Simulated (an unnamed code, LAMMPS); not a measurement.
# Molecular dynamics of glassy 50P2O5-25K2O-25CaO (mol %) (76 atoms), part 3 of 3

How do the atoms of glassy 50P2O5-25K2O-25CaO (mol %) (76 atoms) move, and what local order do they keep?

unnamed code; Kohn-Sham DFT, LDA, PAW (set soft_2), plane waves.

The cell: 16 P, 8 K, 4 Ca and 48 O. The quench rate of 8 K/ps far exceeds what a furnace or splat quench reaches. The starting topology of bonds comes from the classical model. The Brillouin zone is sampled at Γ only, in a cell whose shortest periodic width is 10 Å.

So far, density (g/cm³): step 4 (distances and neighbours late in the run) 2.56.

## (5) Single point at the last frame (continued)

States in the cell by windows of 1 eV, zero at the Fermi level; the larger projections on atomic orbitals stand beside the total:

```
from (eV)  to (eV)  total   O p  P p  O s   K p
      -14      -13    2.8   1.5  0.4  0.3   0.0
      -13      -12   10.3   2.9  0.7  0.6   5.3
      -12      -11   41.7   3.5  0.9  0.5  36.2
      -11      -10   11.4   4.1  1.3  0.5   5.1
      -10       -9   11.7   7.5  2.5  0.8   0.2
       -9       -8    2.5   1.7  0.6  0.1   0.0
       -8       -7    8.9   6.0  0.8  1.3   0.1
       -7       -6   26.7  18.9  2.4  3.6   0.1
       -6       -5   34.1  26.5  3.0  3.1   0.1
       -5       -4   37.4  30.9  2.4  2.3   0.2
       -4       -3   35.6  31.4  1.6  1.0   0.1
       -3       -2   56.1  51.9  1.6  0.4   0.2
       -2       -1   38.0  36.0  0.6  0.2   0.1
       -1        0   17.6  17.0  0.1  0.0   0.0
        0        1    1.2   1.2  0.0  0.0   0.0
        1        3    0.0   0.0  0.0  0.0   0.0
        3        4    2.0   0.1  0.1  0.5   0.0
        4        5    7.0   1.0  1.2  0.9   0.0
```

With fixed occupations the program's Fermi level is the highest filled level; weight inside the gap is the broadening of levels at its edges.

Between -26 and -14 eV lie 120 more states.

The stored curve holds about 456 of the 480 electrons; the rest, give or take the few that broadening carries across the Fermi level, lie in deeper levels below its range.

The levels nearest the highest filled one (over half full), pooled over k-points and spins:

| level less the highest filled one (eV) | occupation |
| --- | --- |
| -0.720 | 2 |
| -0.556 | 2 |
| -0.469 | 2 |
| -0.429 | 2 |
| -0.373 | 2 |
| 0 | 2 |
| 3.41 | 0 |
| 4.28 | 0 |
| 4.54 | 0 |
| 4.84 | 0 |
| 4.98 | 0 |
| 5.10 | 0 |

Valence density in the ac plane at fractional y = 0.126, with atoms of P and K and Ca and O within 0.2 Å of it. It is the smooth field of the valence electrons, not physical close to the nuclei.

Ten steps, logarithmic in the rise over the least value, from '0' (0.0 e/Å³) to '9' (6.4 e/Å³), each cell a mean:
```
43200124554323699863111345435
43100012356653578742112344445
54200001479975344421112334566
64211222589985212233211223456
54334554468863112467642111245
44457886334431014788863001134
43468996311100014789863001234
53356764210000012577642001234
45444332100001111244322100123
34321100000122211112444310112
22110000002355421124788531001
00000000013577531125899631000
00000000013577632124788531000
00000000012455431112454321000
10000000011122222111122111122
32011222100001111110000112455
53124665310000011222110013677
63236998521111112466421014677
42136998532233224689741012466
11124676543344445799741001222
10012455544344445676531122111
21111245665333444544211234322
33211246776322456542112355433
43210136775323578752101345555
```
Columns run along a (10.4 Å), rows up along c (10.4 Å). Atoms in or near the plane, at fractional coordinates: P at (0.06, 0.70), K at (0.66, 0.74), Ca at (0.37, 0.86), O at (0.21, 0.24), O at (0.74, 0.51), O at (0.56, 0.97).

Electrostatic potential energy in the ac plane at fractional y = 0.126, with atoms of P and K and Ca and O within 0.2 Å of it. With pseudopotentials it is smooth inside the atoms' cores, unlike the true potential.

Values in eV, 13 rows by 16 columns, each cell a mean:
```
 -2   9  10  10   5  -3  -4   4 -23 -29   6   9   6  -9 -44 -42
 -1   8  10   8  -3 -37 -41  -7   5   5   7   7   6   0 -17 -19
 -5  -3   0  -4   1 -22 -25  -3   4  -4 -21 -11   4   7   6   2
-40 -41 -27 -29   4   5   4   6   5 -14 -41 -27   3   8   8  -2
-26 -28  -2   6  10   9   9   8   7   3  -6   0   7   9   9   2
  6   6   8  10  10   9   6   4   7   8   8  -7  -7   9  10   9
 10  10  10  10  10   8  -6 -16   2   8   7 -25 -25   8   9   9
  8   9  10  10  10   9   4   1   5   9  10   7   7   9   8   7
  2   8  10   8  10  10   9   8   9   9  10  10  10   8   0  -9
 -4   8  -6 -33  -4   9   9   9   8   5  -6   6  10   7  -8 -23
  6  10   2 -21 -16  -3   5   5  -2 -15 -36  -5  10   8   5   2
  9  10   9  -1 -23  -9   5   3 -21 -31  -4   7   9   7   6   7
  5  10  10   7 -15 -11   8   6 -12 -17   5   8   8   0 -14 -10
```
Columns run along a (10.4 Å; values clipped at the 3rd and 97th percentile), rows up along c (10.4 Å). Atoms in or near the plane, at fractional coordinates: P at (0.06, 0.70), K at (0.66, 0.74), Ca at (0.37, 0.86), O at (0.21, 0.24), O at (0.74, 0.51), O at (0.56, 0.97).

A closer look about O58, which has 4 bonded neighbours where the commonest count for O is 3: 13 atoms, nearest first, numbered in the order of the input, with positions taken from that point.

| atom | x | y | z | distance (Å) | bonds | Fx | Fy | Fz (eV/Å) |
| --- | --- | --- | --- | --- | --- | --- | --- | --- |
| O58 | 0.00 | 0.00 | 0.00 | 0.00 | 4 | -0.84 | 0.91 | -1.54 |
| P6 | -0.21 | -0.91 | 1.15 | 1.48 | 4 | 1.28 | -0.78 | 0.25 |
| O63 | 1.02 | -2.03 | 0.78 | 2.41 | 2 | -1.24 | 0.46 | 0.62 |
| O54 | 0.25 | -0.21 | 2.39 | 2.42 | 3 | 0.33 | -0.08 | 1.23 |
| K21 | -0.85 | -0.72 | -2.35 | 2.60 | 4 | 0.33 | 0.06 | -0.04 |
| O38 | -1.49 | -1.68 | 1.31 | 2.60 | 3 | -0.38 | -0.01 | -0.57 |
| K23 | -1.12 | 1.80 | 1.74 | 2.74 | 5 | 0.00 | 0.67 | -0.44 |
| K22 | 2.00 | 2.06 | -0.99 | 3.04 | 5 | -0.73 | -0.14 | -0.30 |
| O52 | -0.30 | -3.50 | -1.05 | 3.67 | 4 | -0.61 | 0.31 | 2.64 |
| P16 | 2.30 | -2.45 | 1.49 | 3.68 | 4 | -0.20 | -0.53 | 0.86 |
| O62 | 3.69 | 0.01 | -0.36 | 3.71 | 3 | 0.31 | -0.33 | -0.65 |
| O60 | -2.78 | 2.58 | -0.15 | 3.79 | 3 | -0.40 | 0.25 | -0.55 |
| O31 | 3.35 | -2.21 | 0.38 | 4.04 | 2 | 0.30 | 0.46 | -0.53 |

The column of bonds counts only the pairs O-P within 2.11 Å, O-K within 3.15 Å, O-Ca within 2.88 Å; other neighbours, such as metal atoms beside each other in a compound, aren't counted, and periodic images can show an atom twice.

## (6) What came out

```json
{
  "mean temperature, second half": "442.2 K",
  "temperature swing, second half": "38.6 K",
  "mean pressure, second half": "-1.94 GPa",
  "slope of the conserved energy against time, by least squares": "-0.4628 meV/atom/ps",
  "free energy per atom": "-755.0044 eV/atom",
  "pressure": "-1.17 GPa",
  "r.m.s. force component": "0.8096 eV/Å",
  "gap (highest filled to lowest empty level)": "3.409 eV",
  "wall time of the 2 DFT runs": "25 min"
}
```

**Reading.** Over the second half of 282 fs the temperature averages 442 K, falling from about 483 to 396 K (means over the first and last quarter of that half). The conserved energy stays within 0.24 meV/atom, peak to peak. The mean temperature of 442 K lies well off the 300 K of the input, so the thermostat hasn't yet brought the run to equilibrium. The count of bonds goes from 126 in the first frame to 127 in the last, by one set of cutoffs: 14 pairs passed out of them and 15 came within. The run spans 0.28 ps, too short for its means to be equilibrium values. With the cutoffs above, 50 % of Ca atoms have 5, 50 % of K atoms have 5, 52 % of O atoms have 3 and 94 % of P atoms have 4 bonded neighbours. 35 % of the oxygens bridge two formers (P) and 65 % are non-bridging.

Between filled and empty levels lie 3.41 eV (at Γ alone); a local or semilocal functional tends to put such gaps too low. In a disordered cell it changes from sample to sample, and tail or defect levels can set it.

What to keep in mind: The starting topology of bonds comes from the classical model; in DFT 14 of its 126 bonded pairs passed out of the cutoffs and 15 came within them. The pressure of a single frame lacks the kinetic term, about 0.41 GPa here.

Wall times in the study that this comes from, which may hold more runs than are used here (K2CaP4O12, 76 atoms), on shared hosts:

| program | run | level | k-mesh | cutoff | hardware | wall time |
| --- | --- | --- | --- | --- | --- | --- |
| unnamed code | dynamics of 282 steps | LDA | 1×1×1 | 420 eV | 4 threads of Arm Neoverse V1 | 25 min |
| unnamed code | SCF and DOS | LDA | 1×1×1 | 420 eV | 4 threads of Arm Neoverse V1 | 16 s |

[Logs are printed without paths, hosts, clocks, repeated set-up lines and the standing remarks that a program may print on its own settings, such as how far it seeks lower states.]

[Hosts, paths, dates, database ids (printed as entryN), source tags and the programs' standing remarks are cut or masked in the printed files.]
